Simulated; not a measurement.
## Is Re-W stack of (100) layers a stable metal?

Question: is the lattice of Re-W stack of (100) layers stable, and if so, what are its coupling constant and resistivity?

Program: an electronic-structure code. Level of theory: DFT LDA, scalar-relativistic, plane waves, PAW; PAW set soft_1. Results are calculated unless marked as measured.

### 1. The starting structure

The cell holds 2 atoms: 1 Re and 1 W. Its edges and angles: a = 2.815 Å, b = 2.815 Å, c = 12.991 Å, α = 90.0°, β = 90.0°, γ = 90.0°. Vacuum lies along c.

### 2. Rough relaxation

The start is far from rest, so a relaxation with loose thresholds does the first part.

File input.yaml:

```yaml
crystal:
  lattice:
    - [2.81524, 0.0, 0.0]
    - [0.0, 2.81524, 0.0]
    - [0.0, 0.0, 12.99068]
  atoms:
    - { symbol: Re, position: [0.0, 0.0, 0.42338061] }
    - { symbol: W, position: [0.5, 0.5, 0.57661939] }
  periodic: [true, true, false]
kpoints:
  mp_grid: { grid: [8, 8, 1] }
hamiltonian:
  xc: lda
  pseudopotentials: { kind: paw, paw: { folder: soft_1 }, xc_functional: pbe }
scf:
  occupations: { method: gaussian, width: 0.1 }
output:
  forces: true
  stress: true
  eigenvalues: true
relax:
  adjacent_minimum: "off"
  f_tol: 0.05
  max_steps: 80
  cell: { stress_2d_tol: 0.02 }
```

Started as:

```sh
dft run input.yaml --threads 4 --pin off --max-ram 20480MiB --backend cpu --events-out ev --progress --plain --runs-dir out
```

Numbers of over 12 decimals in the logs are rounded to 6 here.

The program printed:

```text
Warning: crystal.periodic: the lattice vector that does not repeat stood 0.000° off the slab's normal, 12.991 Å along it as the deck builds it. The run solves the slab on a vector along the normal, 27.781 Å long, with every atom where it was (on the deck's vector they left 11.00 Å outside them, and the widest stretch free of ions among them is 1.99 Å). A fractional position that the run reports is one of the run's ce [...]
The last accepted step is kept in <dir> (removed where the run ends without a failure and the disk answers)
crystal.periodic: the lattice vector that does not repeat stood 0.000° off the slab's normal, 12.991 Å along it as the deck builds it. The run solves the slab on a vector along the normal, 27.781 Å long, with every atom where it was (on the deck's vector they left 11.00 Å outside them, and the widest stretch free of ions among them is 1.99 Å). A fractional position that the run reports is one of the run's cell, which [...]
Engine: dft, aarch64-unknown-linux-gnu
Pseudopotentials: kind: paw
Pseudopotential: Re, paw, valence charge 15, recommended cutoff 420 eV (normal), soft_1/Re.paw
Pseudopotential: W, paw, valence charge 14, recommended cutoff 420 eV (normal), soft_1/W.paw
Functional definition: SPW92
  exchange = slater_x
  correlation = pw_c
Crystal: 2 atoms, lattice volume = 220.183 Å³
Basis set: ecut = 420 eV, 4361 PW (Γ)
Bands: 19, of which v1, the nominal top of the filled ones, is band 15 counted from 1 (14 counted from 0)
Symmetry: 8 space group operations
Space group: P4mm (ITA 99), of the structure as read, at distance tolerance 6.0e-5 Å
k-points: 15 of 64
Non-local potential: Re, projectors of the file, l = 0: 3, l = 1: 2, l = 2: 2, l = 3: 1
Non-local potential: W, projectors of the file, l = 0: 3, l = 1: 2, l = 2: 2, l = 3: 1
PAW form: soft (Blöchl's): semilocal exchange-correlation on the pseudo side does not see the compensation charge
PAW frozen core: Re, regenerated for the run's functional, and the local potential with it (the file was generated under x = pbe(κ = 0.804, μ = 0.219515), c = pbe(β = 0.066725))
PAW frozen core: W, regenerated for the run's functional, and the local potential with it (the file was generated under x = pbe(κ = 0.804, μ = 0.219515), c = pbe(β = 0.066725))
PAW one-centre angular grid: Re, 590 points (default); XC on 64 Gauss nodes
PAW one-centre angular grid: W, 590 points (default); XC on 64 Gauss nodes
Initial density: superposition of atomic densities (neutral atoms: chi_scale 0, normalization atom)
Initial wavefunctions: pseudopotential atomic-orbital guess
Functional: x = slater, c = lda
SCF iter   1: F=—  HF=-20735.828340 eV  |F-HF|=—  |Δ(HF+E_count)|=         —  Δρ=2.80e-2  dr2=6.25e0  ethr=3.10e-3  ⟨swp⟩=12.2  Hψ=2428  notcnv=0
preconditioner: auto → LDOS  [metal: Δε(μ)=0.056 eV  Ē_g=4.670 eV  σ=0.100 eV  W_gap=0.30  n_scr=16 (ndim 8)  ℏωp=9.0 eV  f_vac=0.754  D(μ)=3.69/eV (n_scr^D=14)  β→1.0]
SCF iter   2: F=—  HF=-20735.328228 eV  |F-HF|=—  |Δ(HF+E_count)|=   5.00e-1  Δρ=2.79e-2  dr2=6.35e0  ethr=3.10e-3  ⟨swp⟩=4.9  Hψ=1031  notcnv=0  defer=7
SCF iter   3: F=—  HF=-20734.384916 eV  |F-HF|=—  |Δ(HF+E_count)|=   9.43e-1  Δρ=4.94e-3  dr2=1.41e-1  ethr=3.10e-3  ⟨swp⟩=4.0  Hψ=830  notcnv=0  defer=5
SCF iter   4: F=—  HF=-20734.373708 eV  |F-HF|=—  |Δ(HF+E_count)|=   1.12e-2  Δρ=1.67e-3  dr2=8.70e-3  ethr=4.87e-4  ⟨swp⟩=3.1  Hψ=610  notcnv=0  defer=5
SCF iter   5: F=—  HF=-20734.373068 eV  |F-HF|=—  |Δ(HF+E_count)|=   6.40e-4  Δρ=6.39e-4  dr2=1.20e-3  ethr=3.00e-5  ⟨swp⟩=3.6  Hψ=548  notcnv=0  defer=5
SCF iter   6: F=—  HF=-20734.373171 eV  |F-HF|=—  |Δ(HF+E_count)|=   1.04e-4  Δρ=1.92e-4  dr2=7.85e-5  ethr=4.14e-6  ⟨swp⟩=2.3  Hψ=411  notcnv=0  defer=5
SCF iter   7: F=—  HF=-20734.373187 eV  |F-HF|=—  |Δ(HF+E_count)|=   1.58e-5  Δρ=9.45e-5  dr2=7.08e-6  ethr=2.71e-7  ⟨swp⟩=3.9  Hψ=648  notcnv=0  defer=5
SCF iter   8: F=—  HF=-20734.373203 eV  |F-HF|=—  |Δ(HF+E_count)|=   1.62e-5  Δρ=1.84e-5  dr2=1.57e-6  ethr=2.44e-8  ⟨swp⟩=3.7  Hψ=607  notcnv=0  defer=5
SCF iter   9: F=-20734.373205 eV  HF=-20734.373205 eV  |F-HF|=3.09e-7  |Δ(HF+E_count)|=   1.60e-6  Δρ=4.47e-6  dr2=4.39e-8  ethr=3.45e-10  ⟨swp⟩=12.5  Hψ=2138  notcnv=0
SCF 1 converged in 9 iterations: F = -20734.373205 eV  dr2 = 4.39e-8
  greatest PAW one-centre occupation: 0.999 electrons in one spin orbital (limit 2), on the W atom at site 1 (counted from 0), in its partial waves of l = 0
relax step   1: F+E_penalty+E_count = -20734.37320520 eV  Δ(F+E_penalty+E_count) = +0.000e0 eV  max|allowed force component| = 2.793e0 eV/Å  Δτ_max = 0.0000 Å  P = -18.902 N/m  Ω = 220.183 Å³  fix = [c, alpha, beta]  reactions: c +0.000 N/m  (9 SCF iters, dr2 threshold 1.00e-7 eV, accepted)
Crystal: 2 atoms, lattice volume = 210.252 Å³
Basis set: ecut = 420 eV, 4177 PW (Γ)
Initial density: handed on by an earlier stage of this run
Initial wavefunctions: those handed on with the density
SCF iter   1: F=—  HF=-20735.425521 eV  |F-HF|=—  |Δ(HF+E_count)|=         —  Δρ=1.71e-2  dr2=1.94e0  ethr=3.10e-3  ⟨swp⟩=10.7  Hψ=2037  notcnv=0
preconditioner: auto → LDOS  [metal: Δε(μ)=0.037 eV  Ē_g=5.417 eV  σ=0.100 eV  W_gap=0.20  n_scr=16 (ndim 8)  ℏωp=9.2 eV  f_vac=0.773  D(μ)=2.68/eV (n_scr^D=12)  β→1.0]
SCF iter   2: F=—  HF=-20735.323889 eV  |F-HF|=—  |Δ(HF+E_count)|=   1.02e-1  Δρ=1.53e-2  dr2=1.62e0  ethr=3.10e-3  ⟨swp⟩=5.0  Hψ=918  notcnv=0  defer=6
SCF iter   3: F=—  HF=-20735.037101 eV  |F-HF|=—  |Δ(HF+E_count)|=   2.87e-1  Δρ=2.95e-3  dr2=1.54e-2  ethr=3.10e-3  ⟨swp⟩=3.3  Hψ=638  notcnv=0  defer=6
SCF iter   4: F=—  HF=-20735.044283 eV  |F-HF|=—  |Δ(HF+E_count)|=   7.18e-3  Δρ=1.00e-3  dr2=2.82e-3  ethr=5.30e-5  ⟨swp⟩=3.6  Hψ=667  notcnv=0  defer=6
SCF iter   5: F=—  HF=-20735.044575 eV  |F-HF|=—  |Δ(HF+E_count)|=   2.92e-4  Δρ=3.42e-4  dr2=4.42e-4  ethr=9.74e-6  ⟨swp⟩=3.2  Hψ=537  notcnv=0  defer=6
SCF iter   6: F=—  HF=-20735.044543 eV  |F-HF|=—  |Δ(HF+E_count)|=   3.22e-5  Δρ=9.23e-5  dr2=2.53e-5  ethr=1.53e-6  ⟨swp⟩=3.5  Hψ=568  notcnv=0  defer=6
SCF iter   7: F=—  HF=-20735.044543 eV  |F-HF|=—  |Δ(HF+E_count)|=   5.88e-8  Δρ=2.62e-5  dr2=5.16e-6  ethr=8.73e-8  ⟨swp⟩=3.3  Hψ=594  notcnv=0  defer=6
SCF iter   8: F=—  HF=-20735.044544 eV  |F-HF|=—  |Δ(HF+E_count)|=   1.05e-6  Δρ=8.30e-6  dr2=9.67e-7  ethr=1.78e-8  ⟨swp⟩=3.3  Hψ=510  notcnv=0  defer=6
SCF iter   9: F=—  HF=-20735.044544 eV  |F-HF|=—  |Δ(HF+E_count)|=   3.91e-8  Δρ=4.58e-6  dr2=2.31e-7  ethr=6.90e-10  ⟨swp⟩=15.2  Hψ=1886  notcnv=0
[...]
SCF iter   5: F=—  HF=-20735.069619 eV  |F-HF|=—  |Δ(HF+E_count)|=   5.88e-6  Δρ=4.75e-5  dr2=4.82e-6  ethr=7.33e-8  ⟨swp⟩=3.7  Hψ=689  notcnv=0
SCF iter   6: F=—  HF=-20735.069619 eV  |F-HF|=—  |Δ(HF+E_count)|=   7.31e-8  Δρ=1.43e-5  dr2=3.74e-7  ethr=1.66e-8  ⟨swp⟩=3.6  Hψ=557  notcnv=0
SCF iter   7: F=-20735.069619 eV  HF=-20735.069619 eV  |F-HF|=1.01e-8  |Δ(HF+E_count)|=   9.44e-8  Δρ=3.29e-6  dr2=6.15e-8  ethr=6.90e-10  ⟨swp⟩=13.1  Hψ=1842  notcnv=0
the search or the solves at the SCF's close seem to have found levels that the self-consistency loop had missed (the run counts 1). By its estimate they hold under 1e-12 electrons; where the run keeps them, the occupations were computed again with them
SCF 3 converged in 7 iterations: F = -20735.069619 eV  dr2 = 6.15e-8
relax step   3: F+E_penalty+E_count = -20735.06961935 eV  Δ(F+E_penalty+E_count) = -2.508e-2 eV  max|allowed force component| = 1.285e-1 eV/Å  Δτ_max = 0.0149 Å  P = +0.290 N/m  Ω = 213.736 Å³  energy of the carried Pulay correction = +2.588e-4 eV  fix = [c, alpha, beta]  reactions: c +0.000 N/m  (7 SCF iters, dr2 threshold 2.00e-7 eV, accepted)
[...]
relax step   4: F+E_penalty+E_count = -20735.08027543 eV  Δ(F+E_penalty+E_count) = -1.066e-2 eV  max|allowed force component| = 4.495e-1 eV/Å  Δτ_max = 0.0128 Å  P = +1.742 N/m  Ω = 214.972 Å³  energy of the carried Pulay correction = +2.086e-4 eV  fix = [c, alpha, beta]  reactions: c +0.000 N/m  (7 SCF iters, dr2 threshold 2.00e-7 eV, accepted)
[...]
relax step   5: F+E_penalty+E_count = -20735.10799903 eV  Δ(F+E_penalty+E_count) = -2.772e-2 eV  max|allowed force component| = 7.899e-1 eV/Å  Δτ_max = 0.0515 Å  P = +3.278 N/m  Ω = 220.584 Å³  energy of the carried Pulay correction = -1.584e-5 eV  fix = [c, alpha, beta]  reactions: c +0.000 N/m  (8 SCF iters, dr2 threshold 2.00e-7 eV, accepted)
[...]
relax step   6: F+E_penalty+E_count = -20735.12616729 eV  Δ(F+E_penalty+E_count) = -1.817e-2 eV  max|allowed force component| = 3.908e-2 eV/Å  Δτ_max = 0.0140 Å  P = +0.784 N/m  Ω = 222.044 Å³  energy of the carried Pulay correction = -7.331e-5 eV  fix = [c, alpha, beta]  reactions: c +0.000 N/m  (6 SCF iters, dr2 threshold 2.00e-7 eV, accepted)
[...]
relax step   7: F+E_penalty+E_count = -20735.12744820 eV  Δ(F+E_penalty+E_count) = -1.281e-3 eV  max|allowed force component| = 1.129e-2 eV/Å  Δτ_max = 0.0040 Å  P = +0.029 N/m  Ω = 223.794 Å³  energy of the carried Pulay correction = -1.417e-4 eV  fix = [c, alpha, beta]  reactions: c +0.000 N/m  (6 SCF iters, dr2 threshold 2.00e-7 eV, accepted)
[...]
relax step   8: F+E_penalty+E_count = -20735.12745128 eV  Δ(F+E_penalty+E_count) = -3.074e-6 eV  max|allowed force component| = 4.897e-4 eV/Å  Δτ_max = 0.0003 Å  P = -0.001 N/m  Ω = 223.798 Å³  energy of the carried Pulay correction = -1.419e-4 eV  fix = [c, alpha, beta]  reactions: c -0.000 N/m  (5 SCF iters, dr2 threshold 1.45e-9 eV, accepted)
Initial wavefunctions: pseudopotential atomic-orbital guess (no wavefunctions were taken with the density)
iter 1 solved again at ethr=7.42e-7 eV; its pass at ethr=3.10e-3 eV (dr2=2.15e-4 eV) is discarded
SCF iter   1: F=—  HF=-20735.127374 eV  |F-HF|=—  |Δ(HF+E_count)|=         —  Δρ=3.71e-5  dr2=1.39e-7  ethr=7.42e-7  ⟨swp⟩=5.7  Hψ=3517  notcnv=0
eigensolver tolerance schedule: the retry pair's looser diagonalisation over-reported the residual by 1548.40 of it (diagonalisation noise at 0.59 of the residual, at the tolerance the schedule requests for it); recorded, not acted on — ethr = c·dr2/N_el stays at c = 1.0e-1
preconditioner: auto → LDOS  [metal: Δε(μ)=0.069 eV  Ē_g=4.990 eV  σ=0.100 eV  W_gap=0.37  n_scr=16 (ndim 8)  ℏωp=8.9 eV  f_vac=0.774  D(μ)=2.41/eV (n_scr^D=12)  β→1.0]
SCF iter   2: F=—  HF=-20735.127638 eV  |F-HF|=—  |Δ(HF+E_count)|=   2.64e-4  Δρ=4.69e-6  dr2=3.81e-8  ethr=4.79e-10  ⟨swp⟩=5.8  Hψ=989  notcnv=0
SCF iter   3: F=—  HF=-20735.127636 eV  |F-HF|=—  |Δ(HF+E_count)|=   2.00e-6  Δρ=1.68e-6  dr2=1.74e-8  ethr=1.31e-10  ⟨swp⟩=3.3  Hψ=611  notcnv=0
SCF iter   4: F=—  HF=-20735.127636 eV  |F-HF|=—  |Δ(HF+E_count)|=   3.10e-8  Δρ=1.09e-6  dr2=1.80e-9  ethr=5.99e-11  ⟨swp⟩=3.4  Hψ=565  notcnv=0
SCF iter   5: F=—  HF=-20735.127638 eV  |F-HF|=—  |Δ(HF+E_count)|=   2.04e-6  Δρ=2.07e-7  dr2=4.04e-10  ethr=6.21e-12  ⟨swp⟩=3.7  Hψ=583  notcnv=0
SCF iter   6: F=—  HF=-20735.127638 eV  |F-HF|=—  |Δ(HF+E_count)|=   2.98e-9  Δρ=7.57e-8  dr2=1.95e-11  ethr=1.39e-12  ⟨swp⟩=3.3  Hψ=500  notcnv=0
SCF iter   7: F=-20735.127638 eV  HF=-20735.127638 eV  |F-HF|=5.46e-11  |Δ(HF+E_count)|=   3.43e-9  Δρ=2.04e-8  dr2=1.43e-12  ethr=1.00e-12  ⟨swp⟩=13.0  Hψ=2362  notcnv=0
SCF 9 converged in 7 iterations: F = -20735.127638 eV  dr2 = 1.43e-12
relax step   9: F+E_penalty+E_count = -20735.12763770 eV  Δ(F+E_penalty+E_count) = -1.864e-4 eV  max|allowed force component| = 3.586e-4 eV/Å  Δτ_max = 0.0000 Å  P = +0.005 N/m  Ω = 223.798 Å³  fix = [c, alpha, beta]  reactions: c +0.000 N/m  stress off target by 5.34e-3 N/m on what of the cell is left free  SCF on the basis re-selected at this cell (its energy is not comparable with the rows above)  (7 SCF iters)
basis re-selected at this cell: Δ(F+E_penalty+E_count) = -1.864e-4 eV, ΔP = +0.006 N/m vs the last step (what re-selecting the basis moved, of the pressure what is left beyond the Pulay correction that the steps carried, after the strain that the cell walked since its last selection, with what the two solves' SCF thresholds leave and, on support functions, any second-order correction that the steps lacked; it is no m [...]
SCF converged after 7 iterations
Free energy (F): -20735.127638 eV
Harris-Foulkes:  -20735.127638 eV  (|F-HF|=5.46e-11)
Internal energy: -20735.115563 eV  (E = F + TS)
E sigma→0 (E₀):  -20735.121601 eV
Entropy (-TS):   -0.012074 eV (-6.037 meV/atom)
Fermi energy:    -4.468945 eV
--- Per-component energies (eV) ---
  E_band       = -949.370648
  E_kinetic    = 948.586310
  E_local      = -57457.770410  (includes V_loc(G=0)·N_el)
  E_nonlocal   = 70.946229
  E_hartree    = 28167.109820
  E_xc         = -617.556774
  E_vxc        = -518.858932  (∫ρ·V_xc dr)
  E_paw        = -16772.650015  (= ΣΔE_a)
  E_vpaw       = -326.493876  (= ΣTr[D̂ρ^β])
  E_aug_tail   = 0.000204  (compensation charges beyond the density's cutoff)
  E_ewald      = 24925.616654
  E_core_change = 0.602419  (= ΣΔE_core)
  E_smearing   = -0.012074  (= −TS)
  E_closure    = 0.000000  (closes the sum)
  Σ components = -20735.127638   (vs F -20735.127638, Δ=0.00e0)
--- Forces (eV/Å), atoms counted from 1 ---
  atom   1  Re     0.00000000     0.00000000    -0.00032672
  atom   2  W      0.00000000     0.00000000     0.00039041
  max |Σ_I F_I| component: 6.37e-5 eV/Å
--- 2D stress c σ (N/m, compression-positive) ---
        0.005343       0.000000       0.000000
        0.000000       0.005343       0.000000
        0.000000       0.000000       0.000000
  P = ½ c Tr σ = 0.0053 N/m
--- Band table (eV; the first three rows and the last of 15) ---
  k-point 0: bands = [... 11 lower, -5.8858, -5.4729, -5.1324, -5.1324, -4.4923, -3.6037, -1.1182, -1.1182]
  k-point 1: bands = [... 11 lower, -6.2366, -5.5145, -5.2181, -4.5500, -4.4022, -4.2812, -1.7754, -0.5699]
  k-point 2: bands = [... 11 lower, -6.3958, -5.9760, -5.5212, -5.3169, -3.5896, -3.4941, -2.6255, -0.5487]
  k-point 14: bands = [... 11 lower, -8.2923, -3.7003, -3.7003, -2.2843, -1.5357, -0.3560, 0.2844, 0.2844]
--- Relaxed structure (8 steps of the walk, 8 accepted, 1 SCFs on fresh bases) ---
  F+E_penalty+E_count = -20735.12763770 eV   max|allowed force component| = 3.586e-4 eV/Å   (the final SCF, on the basis selected at the relaxed cell)
  cell:  # Å, volume = 223.7984 Å³
    - [2.838257, 0, 0]
    - [0, 2.838257, 0.0]
    - [0, 0.0, 27.781352]
  atoms:
    - { symbol: Re, position: [0, 0, 0.206410] }
    - { symbol: W, position: [0.5, 0.5, 0.261195] }
```

Elapsed: 17 s, on 4 threads of Arm Neoverse V1, shared host; peak memory 0.47 GiB.

Relaxation path:

```csv
step,energy less that of the first step (eV),largest force component (eV/Å),volume (Å³)
1,0.0000,2.7935,220.18
2,-0.6713,0.4468,210.25
3,-0.6964,0.1285,213.74
4,-0.7071,0.4495,214.97
5,-0.7348,0.7899,220.58
6,-0.7530,0.0391,222.04
7,-0.7542,0.0113,223.79
8,-0.7542,0.0005,223.80
9*,-0.7544,0.0004,223.80
```

Relaxation steps marked * repeat the geometry before them on a plane-wave basis chosen anew for their cell, so energy and pressure can jump there.

The run keeps the 8 symmetry operations that it works with, so distortions that break them were not tested.

```csv
cell as run,before,after,change
a (Å),2.815,2.838,+0.8 %
b (Å),2.815,2.838,+0.8 %
```

The atoms that moved most (Å, along periodic axes as changes of fractional coordinates times the final cell, across vacuum about the mean position):

```csv
atom,dx,dy,dz,length
Re1,0.000,0.000,0.234,0.234
W2,0.000,0.000,-0.234,0.234
```

The relaxed structure:

```xyz
2
Lattice="2.8383 0.0000 0.0000 0.0000 2.8383 0.0000 0.0000 0.0000 27.7814" Properties=species:S:1:pos:R:3
Re    0.0000    0.0000    5.7343
W     1.4191    1.4191    7.2563
```

Numbers from this step:

```
metallic on mesh  : yes
gap on the k-mesh : 0 eV
```

The relaxation ends with a largest force component of 3.6e-4 eV/Å.

(Part 1 of 3 ends here.)

[Logs are printed without paths, hosts, clocks, repeated set-up lines and the standing remarks that a program may print on its own settings, such as how far it seeks lower states.]

[Hosts, paths, dates, database ids (printed as entryN), source tags and the programs' standing remarks are cut or masked in the printed files.]
